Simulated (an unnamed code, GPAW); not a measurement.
# Optical response of CsGeF3 (model structure)

Aim: the dielectric function of CsGeF3 (model structure), and the optical constants that follow from it. The structure is a model built here, which may or may not match a known phase. It was built so: All Pb replaced by Ge in the Pm-3m structure of CsPbF3. The cell is first relaxed with the unnamed code.

Main program and level: GPAW 26.7.0; DFT, LDA, plane-wave PAW (GPAW data sets), scalar-relativistic, RPA, optical limit.

### 1. The starting structure

Symmetry: Pm-3m, No. 221, cubic system. The conventional cell has a = 4.576 Å, b = 4.576 Å, c = 4.576 Å, α = 90.00°, β = 90.00°, γ = 90.00°. Nearest to Cs lie 12 F at 3.24 Å. Nearest to Ge lie 6 F at 2.29 Å. F has 2 Ge at 2.29 Å and 4 Cs at 3.24 Å nearest. All Pb replaced by Ge in the Pm-3m structure of CsPbF3. Farther neighbours and most contacts between anions are not listed.

### 2. Relaxation

Spectra hang on bond lengths, so the cell is first brought to its minimum.

This step: DFT, LDA, plane-wave PAW, default files, scalar-relativistic, relaxation (unnamed code).

input.yaml

```yaml
crystal:
  lattice:
    - [4.57563722, 0.0, 0.0]
    - [0.0, 4.57563722, 0.0]
    - [0.0, 0.0, 4.57563722]
  atoms:
    - { symbol: Cs, position: [0.5, 0.5, 0.5] }
    - { symbol: Ge, position: [0.0, 0.0, 0.0] }
    - { symbol: F, position: [0.0, 0.0, 0.5] }
    - { symbol: F, position: [0.0, 0.5, 0.0] }
    - { symbol: F, position: [0.5, 0.0, 0.0] }
kpoints:
  mp_grid: { grid: [5, 5, 5] }
scf:
  occupations: { method: fermi_dirac, width: 0.05 }
hamiltonian:
  xc: lda
output:
  forces: true
  stress: true
relax:
  f_tol: 0.02
  max_steps: 50
  cell: {}
```

Launch:

```sh
dft run input.yaml --threads 1 --pin off --max-ram 4096MiB --backend cpu --events-out ev --progress --plain --runs-dir out
```

Numbers of over 12 decimals in the logs are rounded to 6 here.

The program printed:

```text
Engine: dft, x86_64-unknown-linux-gnu
Pseudopotentials: kind: paw
Pseudopotential: Cs, paw, valence charge 9, recommended cutoff 420 eV (normal), Cs.paw
Pseudopotential: Ge, paw, valence charge 14, recommended cutoff 420 eV (normal), Ge.paw
Pseudopotential: F, paw, valence charge 7, recommended cutoff 420 eV (normal), F.paw
Functional definition: SPW92
  exchange = slater_x
  correlation = pw_c
Crystal: 5 atoms, lattice volume = 95.798 Å³
Basis set: ecut = 420 eV, 1863 PW (Γ)
Bands: 27, of which v1, the nominal top of the filled ones, is band 22 counted from 1 (21 counted from 0)
Symmetry: 48 space group operations
Space group: Pm-3m (ITA 221), of the structure as read, at distance tolerance 4.6e-5 Å
k-points: 10 of 125
Non-local potential: Cs, projectors of the file, l = 0: 3, l = 1: 2, l = 2: 2, l = 3: 2
Non-local potential: Ge, projectors of the file, l = 0: 2, l = 1: 2, l = 2: 3, l = 3: 1
Non-local potential: F, projectors of the file, l = 0: 2, l = 1: 2, l = 2: 1
PAW form: soft (Blöchl's): semilocal exchange-correlation on the pseudo side does not see the compensation charge
PAW frozen core: Cs, regenerated for the run's functional, and the local potential with it (the file was generated under x = pbe(κ = 0.804, μ = 0.219515), c = pbe(β = 0.066725))
PAW frozen core: Ge, regenerated for the run's functional, and the local potential with it (the file was generated under x = pbe(κ = 0.804, μ = 0.219515), c = pbe(β = 0.066725))
PAW frozen core: F, regenerated for the run's functional, and the local potential with it (the file was generated under x = pbe(κ = 0.804, μ = 0.219515), c = pbe(β = 0.066725))
PAW one-centre angular grid: Cs, 194 points (default); XC on 64 Gauss nodes
PAW one-centre angular grid: Ge, 590 points (default); XC on 64 Gauss nodes
PAW one-centre angular grid: F, 110 points (default); XC on 64 Gauss nodes
Initial density: superposition of atomic densities (neutral atoms: chi_scale 0, normalization atom), corrected by the library's trained network
Initial wavefunctions: pseudopotential atomic-orbital guess
Functional: x = slater, c = lda
SCF iter   1: F=—  HF=-12105.171537 eV  |F-HF|=—  |Δ(HF+E_count)|=         —  Δρ=1.55e-2  dr2=1.73e-1  ethr=1.77e-3  ⟨swp⟩=6.0  Hψ=1195  notcnv=0
preconditioner: auto → Resta (q_TF=auto, 2.396 Å⁻¹)  ε∞=3.1  [insulator: Δε(μ)=2.822 eV  Ē_g=17.463 eV  σ=0.050 eV  W_gap=1.00  n_scr=26 (ndim 8)  ℏωp=25.2 eV  f_vac=0.046  D(μ)=0.00/eV (n_scr^D=0)  ε∞_Penn≈3.1]
SCF iter   2: F=—  HF=-12105.130869 eV  |F-HF|=—  |Δ(HF+E_count)|=   4.07e-2  Δρ=6.17e-3  dr2=1.54e-2  ethr=3.94e-4  ⟨swp⟩=2.1  Hψ=557  notcnv=0  defer=10
SCF iter   3: F=—  HF=-12105.126815 eV  |F-HF|=—  |Δ(HF+E_count)|=   4.05e-3  Δρ=1.66e-3  dr2=1.80e-3  ethr=3.49e-5  ⟨swp⟩=2.0  Hψ=465  notcnv=0  defer=10
SCF iter   4: F=—  HF=-12105.126412 eV  |F-HF|=—  |Δ(HF+E_count)|=   4.03e-4  Δρ=3.07e-4  dr2=1.01e-4  ethr=4.09e-6  ⟨swp⟩=2.2  Hψ=461  notcnv=0  defer=10
SCF iter   5: F=—  HF=-12105.126374 eV  |F-HF|=—  |Δ(HF+E_count)|=   3.75e-5  Δρ=1.19e-4  dr2=1.33e-5  ethr=2.28e-7  ⟨swp⟩=2.0  Hψ=474  notcnv=0  defer=10
SCF iter   6: F=—  HF=-12105.126376 eV  |F-HF|=—  |Δ(HF+E_count)|=   2.01e-6  Δρ=1.88e-5  dr2=3.99e-7  ethr=3.03e-8  ⟨swp⟩=2.7  Hψ=461  notcnv=0  defer=10
SCF iter   7: F=-12105.126376 eV  HF=-12105.126376 eV  |F-HF|=8.97e-10  |Δ(HF+E_count)|=   6.25e-8  Δρ=3.74e-6  dr2=1.73e-8  ethr=2.27e-10  ⟨swp⟩=4.6  Hψ=943  notcnv=0
SCF 1 converged in 7 iterations: F = -12105.126376 eV  dr2 = 1.73e-8
  greatest PAW one-centre occupation: 0.999 electrons in one spin orbital (limit 2), on the Ge atom at site 1 (counted from 0), in its partial waves of l = 2
relax step   1: F+E_penalty+E_count = -12105.12637607 eV  Δ(F+E_penalty+E_count) = +0.000e0 eV  max|allowed force component| = 7.455e-29 eV/Å  Δτ_max = 0.0000 Å  P = -6.039 GPa  Ω = 95.798 Å³  (7 SCF iters, dr2 threshold 1.00e-7 eV, accepted)
Crystal: 5 atoms, lattice volume = 85.365 Å³
Basis set: ecut = 420 eV, 1743 PW (Γ)
Initial density: handed on by an earlier stage of this run
Initial wavefunctions: those handed on with the density
iter 1 solved again at ethr=2.99e-4 eV; its pass at ethr=3.10e-3 eV (dr2=1.32e-1 eV) is discarded
SCF iter   1: F=—  HF=-12105.419333 eV  |F-HF|=—  |Δ(HF+E_count)|=         —  Δρ=1.09e-2  dr2=1.32e-1  ethr=2.99e-4  ⟨swp⟩=1.3  Hψ=1421  notcnv=0
preconditioner: auto → Resta (q_TF=auto, 2.443 Å⁻¹)  ε∞=3.2  [insulator: Δε(μ)=2.561 eV  Ē_g=18.155 eV  σ=0.050 eV  W_gap=1.00  n_scr=18 (ndim 8)  ℏωp=26.7 eV  f_vac=0.018  D(μ)=0.00/eV (n_scr^D=0)  ε∞_Penn≈3.2]
SCF iter   2: F=—  HF=-12105.381129 eV  |F-HF|=—  |Δ(HF+E_count)|=   3.82e-2  Δρ=6.72e-3  dr2=1.76e-2  ethr=2.99e-4  ⟨swp⟩=2.3  Hψ=462  notcnv=0
SCF iter   3: F=—  HF=-12105.375188 eV  |F-HF|=—  |Δ(HF+E_count)|=   5.94e-3  Δρ=2.26e-3  dr2=5.25e-3  ethr=3.99e-5  ⟨swp⟩=2.1  Hψ=503  notcnv=0  defer=4
SCF iter   4: F=—  HF=-12105.373133 eV  |F-HF|=—  |Δ(HF+E_count)|=   2.05e-3  Δρ=1.05e-3  dr2=1.08e-3  ethr=1.19e-5  ⟨swp⟩=1.7  Hψ=353  notcnv=0  defer=5
SCF iter   5: F=—  HF=-12105.372651 eV  |F-HF|=—  |Δ(HF+E_count)|=   4.82e-4  Δρ=2.27e-4  dr2=5.27e-5  ethr=2.45e-6  ⟨swp⟩=2.0  Hψ=475  notcnv=0  defer=5
SCF iter   6: F=—  HF=-12105.372625 eV  |F-HF|=—  |Δ(HF+E_count)|=   2.53e-5  Δρ=3.66e-5  dr2=9.72e-7  ethr=1.20e-7  ⟨swp⟩=2.0  Hψ=481  notcnv=0  defer=5
SCF iter   7: F=-12105.372625 eV  HF=-12105.372625 eV  |F-HF|=8.51e-9  |Δ(HF+E_count)|=   5.54e-8  Δρ=4.18e-6  dr2=1.49e-8  ethr=1.14e-9  ⟨swp⟩=4.0  Hψ=900  notcnv=0
SCF 2 converged in 7 iterations: F = -12105.372625 eV  dr2 = 1.49e-8
relax step   2: F+E_penalty+E_count = -12105.37262542 eV  Δ(F+E_penalty+E_count) = -2.462e-1 eV  max|allowed force component| = 3.869e-30 eV/Å  Δτ_max = 0.0000 Å  P = +0.232 GPa  Ω = 85.365 Å³  energy of the carried Pulay correction = +3.718e-2 eV  (7 SCF iters, dr2 threshold 5.00e-7 eV, accepted)
Crystal: 5 atoms, lattice volume = 85.710 Å³
iter 1 solved again at ethr=3.30e-7 eV; its pass at ethr=3.10e-3 eV (dr2=1.45e-4 eV) is discarded
SCF iter   1: F=—  HF=-12105.371587 eV  |F-HF|=—  |Δ(HF+E_count)|=         —  Δρ=3.69e-4  dr2=1.60e-4  ethr=3.30e-7  ⟨swp⟩=2.0  Hψ=1292  notcnv=0
preconditioner: auto → Resta (q_TF=auto, 2.441 Å⁻¹)  ε∞=3.2  [insulator: Δε(μ)=2.664 eV  Ē_g=18.120 eV  σ=0.050 eV  W_gap=1.00  n_scr=18 (ndim 8)  ℏωp=26.6 eV  f_vac=0.026  D(μ)=0.00/eV (n_scr^D=0)  ε∞_Penn≈3.2]
SCF iter   2: F=—  HF=-12105.371540 eV  |F-HF|=—  |Δ(HF+E_count)|=   4.68e-5  Δρ=2.33e-4  dr2=2.28e-5  ethr=3.30e-7  ⟨swp⟩=2.6  Hψ=443  notcnv=0
SCF iter   3: F=—  HF=-12105.371533 eV  |F-HF|=—  |Δ(HF+E_count)|=   6.86e-6  Δρ=7.75e-5  dr2=6.95e-6  ethr=5.18e-8  ⟨swp⟩=2.3  Hψ=419  notcnv=0
SCF iter   4: F=-12105.371530 eV  HF=-12105.371530 eV  |F-HF|=1.64e-11  |Δ(HF+E_count)|=   3.38e-6  Δρ=1.21e-5  dr2=7.06e-8  ethr=3.06e-10  ⟨swp⟩=3.0  Hψ=1145  notcnv=0
SCF 3 converged in 4 iterations: F = -12105.371530 eV  dr2 = 7.06e-8
relax step   3: F+E_penalty+E_count = -12105.37153001 eV  Δ(F+E_penalty+E_count) = +1.095e-3 eV  max|allowed force component| = 8.119e-31 eV/Å  Δτ_max = 0.0000 Å  P = -0.042 GPa  Ω = 85.710 Å³  energy of the carried Pulay correction = +3.589e-2 eV  (4 SCF iters, dr2 threshold 1.34e-7 eV, accepted)
[...]
relax step   4: F+E_penalty+E_count = -12105.35161774 eV  Δ(F+E_penalty+E_count) = +1.991e-2 eV  max|allowed force component| = 3.758e-30 eV/Å  Δτ_max = 0.0000 Å  P = -0.500 GPa  Ω = 85.710 Å³  stress off target by 5.00e-1 GPa  SCF on the basis re-selected at this cell (its energy is not comparable with the rows above)  (7 SCF iters)
[...]
relax step   5: F+E_penalty+E_count = -12105.35489986 eV  Δ(F+E_penalty+E_count) = -3.282e-3 eV  max|allowed force component| = 2.319e-29 eV/Å  Δτ_max = 0.0000 Å  P = +0.008 GPa  Ω = 85.093 Å³  energy of the carried Pulay correction = +2.329e-3 eV  (4 SCF iters, dr2 threshold 5.00e-7 eV, accepted)
iter 1 solved again at ethr=1.79e-7 eV; its pass at ethr=3.10e-3 eV (dr2=7.89e-5 eV) is discarded
SCF iter   1: F=—  HF=-12105.353079 eV  |F-HF|=—  |Δ(HF+E_count)|=         —  Δρ=7.48e-5  dr2=7.75e-7  ethr=1.79e-7  ⟨swp⟩=2.9  Hψ=1852  notcnv=0
preconditioner: auto → Resta (q_TF=auto, 2.444 Å⁻¹)  ε∞=3.2  [insulator: Δε(μ)=2.639 eV  Ē_g=18.158 eV  σ=0.050 eV  W_gap=1.00  n_scr=18 (ndim 8)  ℏωp=26.7 eV  f_vac=0.019  D(μ)=0.00/eV (n_scr^D=0)  ε∞_Penn≈3.2]
SCF iter   2: F=—  HF=-12105.353082 eV  |F-HF|=—  |Δ(HF+E_count)|=   2.53e-6  Δρ=3.49e-5  dr2=2.89e-7  ethr=1.76e-9  ⟨swp⟩=2.2  Hψ=435  notcnv=0
SCF iter   3: F=—  HF=-12105.353082 eV  |F-HF|=—  |Δ(HF+E_count)|=   2.71e-9  Δρ=1.52e-5  dr2=6.23e-8  ethr=6.57e-10  ⟨swp⟩=2.0  Hψ=350  notcnv=0
SCF iter   4: F=—  HF=-12105.353082 eV  |F-HF|=—  |Δ(HF+E_count)|=   1.08e-8  Δρ=1.46e-6  dr2=1.42e-9  ethr=1.42e-10  ⟨swp⟩=2.0  Hψ=440  notcnv=0
SCF iter   5: F=—  HF=-12105.353082 eV  |F-HF|=—  |Δ(HF+E_count)|=  2.49e-10  Δρ=2.72e-7  dr2=2.96e-11  ethr=1.00e-12  ⟨swp⟩=3.4  Hψ=1070  notcnv=0
SCF iter   6: F=-12105.353082 eV  HF=-12105.353082 eV  |F-HF|=1.82e-12  |Δ(HF+E_count)|=  2.73e-11  Δρ=7.19e-8  dr2=2.39e-12  ethr=1.00e-12  ⟨swp⟩=4.0  Hψ=868  notcnv=0
SCF 6 converged in 6 iterations: F = -12105.353082 eV  dr2 = 2.39e-12
relax step   6: F+E_penalty+E_count = -12105.35308193 eV  Δ(F+E_penalty+E_count) = +1.818e-3 eV  max|allowed force component| = 1.683e-29 eV/Å  Δτ_max = 0.0000 Å  P = -0.022 GPa  Ω = 85.093 Å³  stress off target by 2.23e-2 GPa  SCF on the basis re-selected at this cell (its energy is not comparable with the rows above)  (6 SCF iters)
basis re-selected at this cell: Δ(F+E_penalty+E_count) = +1.818e-3 eV, ΔP = -0.030 GPa vs the last step (what re-selecting the basis moved, of the pressure what is left beyond the Pulay correction that the steps carried, after the strain that the cell walked since its last selection, with what the two solves' SCF thresholds leave and, on support functions, any second-order correction that the steps lacked; it is no m [...]
SCF converged after 6 iterations
Free energy (F): -12105.353082 eV
Harris-Foulkes:  -12105.353082 eV  (|F-HF|=1.82e-12)
Internal energy: -12105.353082 eV  (E = F + TS)
E sigma→0 (E₀):  -12105.353082 eV
Fermi energy:    7.896661 eV
--- Per-component energies (eV) ---
  E_band       = -276.066442
  E_kinetic    = 868.216271
  E_local      = -4674.417428  (includes V_loc(G=0)·N_el)
  E_nonlocal   = 673.746743
  E_hartree    = 1938.460672
  E_xc         = -483.444742
  E_vxc        = -496.232045  (∫ρ·V_xc dr)
  E_paw        = -7397.305105  (= ΣΔE_a)
  E_vpaw       = -524.308200  (= ΣTr[D̂ρ^β])
  E_aug_tail   = 0.006866  (compensation charges beyond the density's cutoff)
  E_ewald      = -3033.134996
  E_core_change = 2.518638  (= ΣΔE_core)
  E_smearing   = -0.000000  (= −TS)
  E_closure    = 0.000000  (closes the sum)
  Σ components = -12105.353082   (vs F -12105.353082, Δ=0.00e0)
--- Forces (eV/Å), atoms counted from 1 ---
  atom   1  Cs    -0.00000000     0.00000000     0.00000000
  atom   2  Ge    -0.00000000    -0.00000000     0.00000000
  atom   3  F      0.00000000     0.00000000    -0.00000000
  atom   4  F     -0.00000000    -0.00000000    -0.00000000
  atom   5  F     -0.00000000     0.00000000     0.00000000
  max |Σ_I F_I| component: 2.10e-29 eV/Å
--- Stress (GPa, compression-positive) ---
       -0.022267       0.000000      -0.000000
        0.000000      -0.022267       0.000000
       -0.000000       0.000000      -0.022267
  P = ⅓ Tr σ = -0.0223 GPa (-0.223 kbar)
--- Relaxed structure (4 steps of the walk, 4 accepted, 2 SCFs on fresh bases) ---
  F+E_penalty+E_count = -12105.35308193 eV   max|allowed force component| = 1.683e-29 eV/Å   (the final SCF, on the basis selected at the relaxed cell)
  cell:  # Å, volume = 85.0926 Å³
    - [4.398425, 0, 0]
    - [0, 4.398425, 0.0]
    - [0, 0.0, 4.398425]
  atoms:
    - { symbol: Cs, position: [0.500000, 0.500000, 0.5] }
    - { symbol: Ge, position: [0, 0, 0] }
    - { symbol: F, position: [0, 0, 0.5] }
    - { symbol: F, position: [0, 0.500000, 0] }
    - { symbol: F, position: [0.500000, 0, 0] }
```

The job ended after 8 s (1 thread of Intel Xeon Platinum 8488C (Sapphire Rapids), shared host; peak memory 0.38 GiB).

The steps of the relaxation:

| step | energy less that of the first step (eV) | largest force component (eV/Å) | pressure (GPa) | volume (Å³) |
| --- | --- | --- | --- | --- |
| 1 | 0.0000 | 0.0000 | -6.04 | 95.80 |
| 2 | -0.2462 | 0.0000 | 0.23 | 85.37 |
| 3 | -0.2452 | 0.0000 | -0.04 | 85.71 |
| 4* | -0.2252 | 0.0000 | -0.50 | 85.71 |
| 5 | -0.2285 | 0.0000 | 0.01 | 85.09 |
| 6* | -0.2267 | 0.0000 | -0.02 | 85.09 |

Relaxation steps marked * repeat the geometry before them on a plane-wave basis chosen anew for their cell, so energy and pressure can jump there.

The run keeps the 48 symmetry operations that it works with, so distortions that break them were not tested.

| conventional cell, symmetrised | before | after | change |
| --- | --- | --- | --- |
| a (Å) | 4.576 | 4.398 | -3.9 % |
| b (Å) | 4.576 | 4.398 | -3.9 % |
| c (Å) | 4.576 | 4.398 | -3.9 % |
| volume (Å³/atom) | 19.16 | 17.02 | -11.2 % |

Final coordinates:

```xyz
5
Lattice="4.3984 0.0000 0.0000 0.0000 4.3984 0.0000 0.0000 0.0000 4.3984" Properties=species:S:1:pos:R:3 pbc="T T T"
Cs    2.1992    2.1992    2.1992
Ge    0.0000    0.0000    0.0000
F     0.0000    0.0000    2.1992
F     0.0000    2.1992    0.0000
F     2.1992    0.0000    0.0000
```

The relaxation ends with a pressure of -0.02 GPa.

(Part 1 of 3 ends here.)

[Machine, clock and banner lines and Python warnings are left out of the logs.]

[Logs are printed without paths, hosts, clocks, repeated set-up lines and the standing remarks that a program may print on its own settings, such as how far it seeks lower states.]

[Hosts, paths, dates, database ids (printed as entryN), source tags and the programs' standing remarks are cut or masked in the printed files.]
